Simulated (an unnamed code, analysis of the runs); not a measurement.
# Scatterers in a linear As chain, part 2 of 3

Which defect blocks the current most, and in which spin?

unnamed code; DFT PBE, plane waves, PAW; relaxation of a chain's period (the session's first sound run).

So far, transmission at the energy nearest the Fermi level, one spin: step 5 (the open system, 14 atoms) 0.00791.

**6. The open system, 14 atoms (run 2)**

System of this step: linear As chain, one atom moved sideways, not relaxed. The cell holds 14 atoms: 14 As. Cell: a = 7.500 Å, b = 7.500 Å, c = 32.579 Å, α = 90.0°, β = 90.0°, γ = 90.0°. Regions: held atoms, 8 atoms (8 As); free atoms, 6 atoms (6 As). Vacuum lies along a and b. The structure's axis is c.

The transmission is computed for this geometry in the same way.

input.yaml

```yaml
crystal:
  lattice:
    - [7.5, 0.0, 0.0]
    - [0.0, 7.5, 0.0]
    - [0.0, 0.0, 32.5788665269]
  atoms:
    - { symbol: As, position: [0.5, 0.5, 0.0] }
    - { symbol: As, position: [0.5, 0.5, 0.071428571] }
    - { symbol: As, position: [0.5, 0.5, 0.142857143] }
    - { symbol: As, position: [0.5, 0.5, 0.214285714] }
    - { symbol: As, position: [0.5, 0.5, 0.285714286] }
    - { symbol: As, position: [0.5, 0.5, 0.357142857] }
    - { symbol: As, position: [0.5, 0.5, 0.428571429] }
    - { symbol: As, position: [0.66, 0.5, 0.5] }
    - { symbol: As, position: [0.5, 0.5, 0.571428571] }
    - { symbol: As, position: [0.5, 0.5, 0.642857143] }
    - { symbol: As, position: [0.5, 0.5, 0.714285714] }
    - { symbol: As, position: [0.5, 0.5, 0.785714286] }
    - { symbol: As, position: [0.5, 0.5, 0.857142857] }
    - { symbol: As, position: [0.5, 0.5, 0.928571429] }
kpoints:
  mp_grid: { grid: [1, 1, 4] }
scf:
  occupations: { method: fermi_dirac, width: 0.05 }
hamiltonian:
  xc: pbe
output:
  transmission:
    e_range: [-2, 2]
    de: 0.035
    kmesh: [1, 1]
    reduced_basis: true
    leads: [[13, 0]]
  dos: { projected: true, e_range: [-4, 3] }
  write_potential: true
  write_density: true
  volumetric_format: npy
```

Command:

```console
$ dft run input.yaml --threads 4 --pin off --max-ram 8192MiB --backend cpu --events-out ev --progress --plain --runs-dir out
```

Wall time 39 s (4 threads of Arm Neoverse V2, shared host); peak memory 2.7 GiB; 2.4 min of CPU time.

Numbers from this step:

* energy at zero smearing: -67970.2035 eV
* transmission at the energy nearest the Fermi level, one spin: 2.570
* step of the lead's Hamiltonian: 7.2 meV
* conductance of the junction: 2.567 G₀

The transmission, one spin by energy, zero at the Fermi level:

energy (eV), transmission, one spin and a bar from the least value:
```
   -2.000       1.09 
   -1.790       1.26 ###
   -1.615       1.42 #######
   -1.405       1.64 ###########
   -1.195       1.85 ###############
   -0.985       2.08 ####################
   -0.810       2.27 ########################
   -0.600       2.45 ###########################
   -0.390       2.55 #############################
   -0.215       2.58 ##############################
   -0.145       2.59 ##############################
   -0.005       2.57 ##############################
    0.205       2.50 ############################
    0.415       1.95 #################
    0.450       2.35 #########################
    0.590       2.26 #######################
    0.800       2.12 #####################
    1.010       1.99 ##################
    1.185       1.89 ################
    1.395       1.77 ##############
    1.605       1.66 ###########
    1.815       1.55 #########
```

The open channels of the lead, one spin stays at 3 for energy from -2 to 1.99 eV.

Projected DOS an atom over height of the atomic layer and energy from the Fermi level. Layers: As As As As As As As As As As As As As As (hydrogen named only where alone); broadened by a Gaussian of 0.15 eV, since few k-points sample the long cell.

Ten even steps from '_' (0.02 states/eV) to '@' (2.20 states/eV), each cell a mean:
```
..::--....----::----....--::
..::--....::--::--::....--::
--::::--::::--++--::::--::::
--..::--..::------::..--::..
::::::::::::--==--::::::::::
::--::::--::--**--::--::::--
::--::::--::--**--::--::::--
--::--::--::--++--::--::--::
==::--::==::==**==::==::--::
::==----==::==##==::==----==
--==::==--::++++++::--==::==
++--==++::==**--**==::++==--
==++**==--##++--++##--==**++
####****%%@@++--++@@%%****##
%%%%@@@@@@##==::==##@@@@@@%%
--------::....__....::------
____________________________
....______....::....______..
______________..____________
____________________________
____________________________
____......................__
```
Columns: height of the atomic layer (Å) from 0 to 30.3; rows upwards: energy from the Fermi level (eV) from -3.98 to 1.47.

The conductance is 2.57 G₀, with 3 channels a spin open in the lead. The lead's Hamiltonian steps by 7.2 meV, which the program lets pass, though it counts in the error estimate.

**7. Conductance and thermopower from T(E), 14 atoms**

This step: Landauer integrals over the computed T(E), interpolated linearly between its energies (analysis of the runs above).

Conductance and thermopower are moments of T(E) over the thermal window; sliding the window along E stands for a gate that leaves T(E) rigid.

This step gave:

* conductance at 300 K, interpolated from T(E): 2.567 G₀
* thermopower at 300 K: 0.6385 μV/K
* Lorenz number over L0: 0.9975

T(E) held rigid; rough near sharp steps of T(E). The conductance at 300 K by shift of the leads' level:

| shift of the leads' level (eV) | conductance at 300 K (G₀) |
| --- | --- |
| -1.65 | 1.39 |
| -1.55 | 1.49 |
| -1.45 | 1.59 |
| -1.40 | 1.64 |
| -1.30 | 1.74 |
| -1.20 | 1.85 |
| -1.10 | 1.95 |
| -1.05 | 2.01 |
| -0.95 | 2.12 |
| -0.85 | 2.23 |
| -0.75 | 2.32 |
| -0.65 | 2.41 |
| -0.60 | 2.44 |
| -0.50 | 2.50 |
| -0.40 | 2.54 |
| -0.30 | 2.57 |
| -0.20 | 2.58 |
| -0.15 | 2.58 |
| -0.05 | 2.58 |
| 0.05 | 2.55 |
| 0.15 | 2.52 |
| 0.20 | 2.50 |
| 0.30 | 2.44 |
| 0.40 | 2.26 |
| 0.50 | 2.30 |
| 0.60 | 2.25 |
| 0.65 | 2.22 |
| 0.75 | 2.15 |
| 0.85 | 2.09 |
| 0.95 | 2.02 |
| 1.05 | 1.96 |
| 1.10 | 1.93 |
| 1.20 | 1.88 |
| 1.30 | 1.82 |
| 1.40 | 1.77 |
| 1.45 | 1.74 |
| 1.55 | 1.69 |
| 1.65 | 1.64 |

T(E) held rigid; rough near sharp steps of T(E). Thermopower at 300 K against shift of the leads' level:

| shift of the leads' level (eV) | thermopower at 300 K (μV/K) |
| --- | --- |
| -1.65 | -5.04 |
| -1.55 | -4.99 |
| -1.45 | -4.76 |
| -1.40 | -4.61 |
| -1.30 | -4.33 |
| -1.20 | -4.15 |
| -1.10 | -4.05 |
| -1.05 | -3.99 |
| -0.95 | -3.79 |
| -0.85 | -3.41 |
| -0.75 | -2.88 |
| -0.65 | -2.29 |
| -0.60 | -1.99 |
| -0.50 | -1.46 |
| -0.40 | -0.990 |
| -0.30 | -0.566 |
| -0.20 | -0.160 |
| -0.15 | 0.0412 |
| -0.05 | 0.441 |
| 0.05 | 0.833 |
| 0.15 | 1.21 |
| 0.20 | 1.43 |
| 0.30 | 2.83 |
| 0.40 | 4.43 |
| 0.50 | -0.457 |
| 0.60 | 2.06 |
| 0.65 | 2.21 |
| 0.75 | 2.26 |
| 0.85 | 2.25 |
| 0.95 | 2.22 |
| 1.05 | 2.19 |
| 1.10 | 2.18 |
| 1.20 | 2.17 |
| 1.30 | 2.19 |
| 1.40 | 2.21 |
| 1.45 | 2.23 |
| 1.55 | 2.26 |
| 1.65 | 2.31 |

The two levels move by half the bias each and T(E) is held rigid. The current from the zero-bias T(E) by bias:

| bias (V) | current from the zero-bias T(E) (μA) |
| --- | --- |
| 0.000 | 0 |
| 0.100 | 19.9 |
| 0.200 | 39.7 |
| 0.300 | 59.5 |
| 0.400 | 79.3 |
| 0.500 | 98.9 |
| 0.600 | 118 |
| 0.700 | 138 |
| 0.800 | 157 |
| 0.900 | 175 |
| 1.000 | 194 |
| 1.100 | 212 |
| 1.200 | 230 |
| 1.300 | 249 |
| 1.400 | 266 |
| 1.500 | 284 |
| 1.600 | 301 |
| 1.700 | 318 |
| 1.800 | 334 |
| 1.900 | 351 |
| 2.000 | 366 |

By hand, Mott's formula: S = −(π²k²T/3e) d ln T/dE, and π²k²T/3e = 7.33 μV/K × eV at 300 K. The computed T is 2.58 at -0.075 eV and 2.55 at +0.065 eV, so d ln T/dE ≈ -0.0848 per eV and S ≈ 0.622 μV/K, against 0.639 from the integrals.

The thermopower is 0.639 μV/K. The Lorenz ratio is 1.00, where the Wiedemann-Franz law gives 1. Moving the level by up to 0.1 eV either way gives 0.24 to 1.0 μV/K.

**8. Relaxing the junction, 15 atoms**

This step: DFT PBE, plane waves, PAW; relaxation of a junction in a chain, ends held (unnamed code).

System of this step: linear As chain, H set into the chain. The cell holds 15 atoms: 14 As and 1 H. Cell: a = 7.500 Å, b = 7.500 Å, c = 33.215 Å, α = 90.0°, β = 90.0°, γ = 90.0°. Regions: held atoms, 7 atoms (7 As); free atoms, 8 atoms (7 As and 1 H). Vacuum lies along a and b. The structure's axis is c.

8 atoms at the defect are free to relax, while 7 stay where the perfect chain has them, so that the ends still repeat as a lead.

input.yaml

```yaml
crystal:
  lattice:
    - [7.5, 0.0, 0.0]
    - [0.0, 7.5, 0.0]
    - [0.0, 0.0, 33.2154665269]
  atoms:
    - { symbol: As, position: [0.5, 0.5, 0.0] }
    - { symbol: As, position: [0.5, 0.5, 0.070059588] }
    - { symbol: As, position: [0.5, 0.5, 0.140119176] }
    - { symbol: As, position: [0.5, 0.5, 0.210178764] }
    - { symbol: As, position: [0.5, 0.5, 0.280238351] }
    - { symbol: As, position: [0.5, 0.5, 0.350297939] }
    - { symbol: As, position: [0.5, 0.5, 0.420357527] }
    - { symbol: As, position: [0.5, 0.5, 0.490417115] }
    - { symbol: As, position: [0.5, 0.5, 0.579642473] }
    - { symbol: As, position: [0.5, 0.5, 0.649702061] }
    - { symbol: As, position: [0.5, 0.5, 0.719761649] }
    - { symbol: As, position: [0.5, 0.5, 0.789821236] }
    - { symbol: As, position: [0.5, 0.5, 0.859880824] }
    - { symbol: As, position: [0.5, 0.5, 0.929940412] }
    - { symbol: H, position: [0.5, 0.5, 0.533318815] }
kpoints:
  mp_grid: { grid: [1, 1, 2] }
scf:
  occupations: { method: fermi_dirac, width: 0.05 }
hamiltonian:
  xc: pbe
relax:
  constraints: [{ sites: [0, 1, 2, 3, 11, 12, 13] }]
  f_tol: 0.03
  max_steps: 40
```

Elapsed: 26 s, on 4 threads; peak memory 2.5 GiB; 100 s of CPU time.

The steps of the relaxation:

| step | energy less that of the first step (eV) | largest force component (eV/Å) |
| --- | --- | --- |
| 1 | 0.0000 | 4.9435 |
| 2 | -0.6760 | 2.2445 |
| 3 | -0.8059 | 1.5609 |
| 4 | -0.8949 | 0.4279 |
| 5 | -0.9032 | 0.0169 |
| 6 | -0.9032 | 0.0169 |

The run keeps the 8 symmetry operations that it works with, so distortions that break them were not tested.

The atoms that moved most (Å):

| atom | dx | dy | dz | length |
| --- | --- | --- | --- | --- |
| As8 | 0.000 | 0.000 | -0.259 | 0.259 |
| As9 | 0.000 | 0.000 | 0.176 | 0.176 |
| As6 | 0.000 | 0.000 | -0.148 | 0.148 |
| As7 | 0.000 | 0.000 | -0.103 | 0.103 |
| As11 | 0.000 | 0.000 | 0.094 | 0.094 |
| As5 | 0.000 | 0.000 | -0.074 | 0.074 |
| As10 | 0.000 | 0.000 | 0.020 | 0.020 |
| H15 | 0.000 | 0.000 | 0.015 | 0.015 |

Numbers from this step:

| Property | Result |
| --- | --- |
| energy at zero smearing | -67985.1100 eV |

The largest force component on a free atom ends at 0.017 eV/Å, under the limit of 0.03. H ends nearest to As at 1.70 Å and As at 1.70 Å.

**9. The open system, 15 atoms**

This step: DFT PBE, plane waves, PAW; transmission of a junction in a chain (unnamed code).

input.yaml

```yaml
crystal:
  lattice:
    - [7.5, 0.0, 0.0]
    - [0.0, 7.5, 0.0]
    - [0.0, 0.0, 33.2154665269]
  atoms:
    - { symbol: As, position: [0.5, 0.5, 0.0] }
    - { symbol: As, position: [0.5, 0.5, 0.070059588] }
    - { symbol: As, position: [0.5, 0.5, 0.140119176] }
    - { symbol: As, position: [0.5, 0.5, 0.210178764] }
    - { symbol: As, position: [0.5, 0.5, 0.2780057826] }
    - { symbol: As, position: [0.5, 0.5, 0.3458356883] }
    - { symbol: As, position: [0.5, 0.5, 0.4172484649] }
    - { symbol: As, position: [0.5, 0.5, 0.4826299005] }
    - { symbol: As, position: [0.5, 0.5, 0.5849504207] }
    - { symbol: As, position: [0.5, 0.5, 0.6503031818] }
    - { symbol: As, position: [0.5, 0.5, 0.7225942314] }
    - { symbol: As, position: [0.5, 0.5, 0.789821236] }
    - { symbol: As, position: [0.5, 0.5, 0.859880824] }
    - { symbol: As, position: [0.5, 0.5, 0.929940412] }
    - { symbol: H, position: [0.5, 0.5, 0.5337608411] }
kpoints:
  mp_grid: { grid: [1, 1, 4] }
scf:
  occupations: { method: fermi_dirac, width: 0.05 }
hamiltonian:
  xc: pbe
output:
  transmission:
    e_range: [-2, 2]
    de: 0.035
    kmesh: [1, 1]
    reduced_basis: true
    leads: [[13, 0]]
  dos: { projected: true, e_range: [-4, 3] }
  write_potential: true
  write_density: true
  volumetric_format: npy
```

Wall time 38 s (4 threads); peak memory 2.8 GiB; 2.4 min of CPU time.

This step gave:

* energy at zero smearing: -67985.0939 eV
* transmission at the energy nearest the Fermi level, one spin: 1.328
* step of the lead's Hamiltonian: 61.6 meV
* conductance of the junction: 1.330 G₀

Transmission, one spin against energy, zero at the Fermi level:

| energy (eV) | transmission, one spin |
| --- | --- |
| -2.000 | 1.56 |
| -1.790 | 1.28 |
| -1.615 | 1.12 |
| -1.405 | 1.05 |
| -1.195 | 1.02 |
| -0.985 | 1.01 |
| -0.810 | 1.01 |
| -0.600 | 1.05 |
| -0.390 | 1.13 |
| -0.215 | 1.22 |
| -0.005 | 1.33 |
| 0.205 | 1.42 |
| 0.415 | 1.53 |
| 0.590 | 1.64 |
| 0.800 | 1.80 |
| 1.010 | 1.88 |
| 1.045 | 1.88 |
| 1.185 | 1.84 |
| 1.395 | 1.68 |
| 1.605 | 1.52 |
| 1.815 | 1.42 |

The open channels of the lead, one spin stays at 3 for energy from -2 to 1.99 eV.

Projected DOS an atom over height of the atomic layer and energy from the Fermi level. Layers: As As As As As As As As H As As As As As As (hydrogen named only where alone); broadened by a Gaussian of 0.15 eV, since few k-points sample the long cell.

Ten even steps from '0' (0.01 states/eV) to '9' (2.91 states/eV), each cell a mean:
```
112201220221022
113301330231023
111110220220121
230220230330230
112121120211212
114032130312304
112112020212112
222304030204131
221203020102021
332414020203041
223212020102122
225032120213315
343241230322523
553441650551554
666643960584457
344687840597644
001222210122210
000000000000000
000000000000000
000000000000000
000000000000000
000000000000000
```
Columns: height of the atomic layer (Å) from 0 to 30.9 (not evenly spaced); rows upwards: energy from the Fermi level (eV) from -3.98 to 1.47.

The conductance is 1.33 G₀, with 3 channels a spin open in the lead. The lead's Hamiltonian steps by 61.6 meV, which the program calls too much for a lead.

**10. Conductance and thermopower from T(E), 15 atoms**

This step: Landauer integrals over the computed T(E), interpolated linearly between its energies (analysis of the runs above).

This step gave:

* conductance at 300 K, interpolated from T(E): 1.330 G₀
* thermopower at 300 K: -2.460 μV/K
* Lorenz number over L0: 0.9982

T(E) held rigid; rough near sharp steps of T(E). The conductance at 300 K by shift of the leads' level:

| shift of the leads' level (eV) | conductance at 300 K (G₀) |
| --- | --- |
| -1.6 | 1.12 |
| -1.4 | 1.05 |
| -1.2 | 1.02 |
| -1.0 | 1.01 |
| -0.8 | 1.01 |
| -0.6 | 1.05 |
| -0.4 | 1.13 |
| -0.2 | 1.23 |
| 0.0 | 1.33 |
| 0.2 | 1.42 |
| 0.4 | 1.52 |
| 0.6 | 1.65 |
| 0.8 | 1.80 |
| 1.0 | 1.87 |
| 1.2 | 1.83 |
| 1.4 | 1.68 |
| 1.6 | 1.52 |

T(E) held rigid; rough near sharp steps of T(E). Thermopower at 300 K against shift of the leads' level:

shift of the leads' level (eV), thermopower at 300 K (μV/K) and a bar from the least value:
```
    -1.65       4.53 ##############################
    -1.55       2.91 ########################
    -1.40       1.51 ##################
    -1.30       1.02 ################
    -1.20       0.69 ###############
    -1.10       0.41 ##############
    -0.95      -0.06 ############
    -0.85      -0.48 ###########
    -0.75      -1.02 #########
    -0.65      -1.65 ######
    -0.50      -2.63 ##
    -0.40      -3.09 #
    -0.30      -3.26 
    -0.15      -2.97 #
    -0.05      -2.61 ##
     0.05      -2.34 ####
     0.15      -2.26 ####
     0.30      -2.52 ###
     0.40      -2.84 ##
     0.50      -3.13 
     0.65      -3.21 
     0.75      -2.85 ##
     0.85      -2.12 ####
     0.95      -1.03 #########
     1.10       0.98 ################
     1.20       2.25 #####################
     1.30       3.17 #########################
     1.40       3.60 ##########################
     1.55       3.34 #########################
     1.65       2.79 #######################
```

(Continued in part 3 of 3.)

[Logs are printed without paths, hosts, clocks, repeated set-up lines and the standing remarks that a program may print on its own settings, such as how far it seeks lower states.]

[Hosts, paths, dates, database ids (printed as entryN), source tags and the programs' standing remarks are cut or masked in the printed files.]
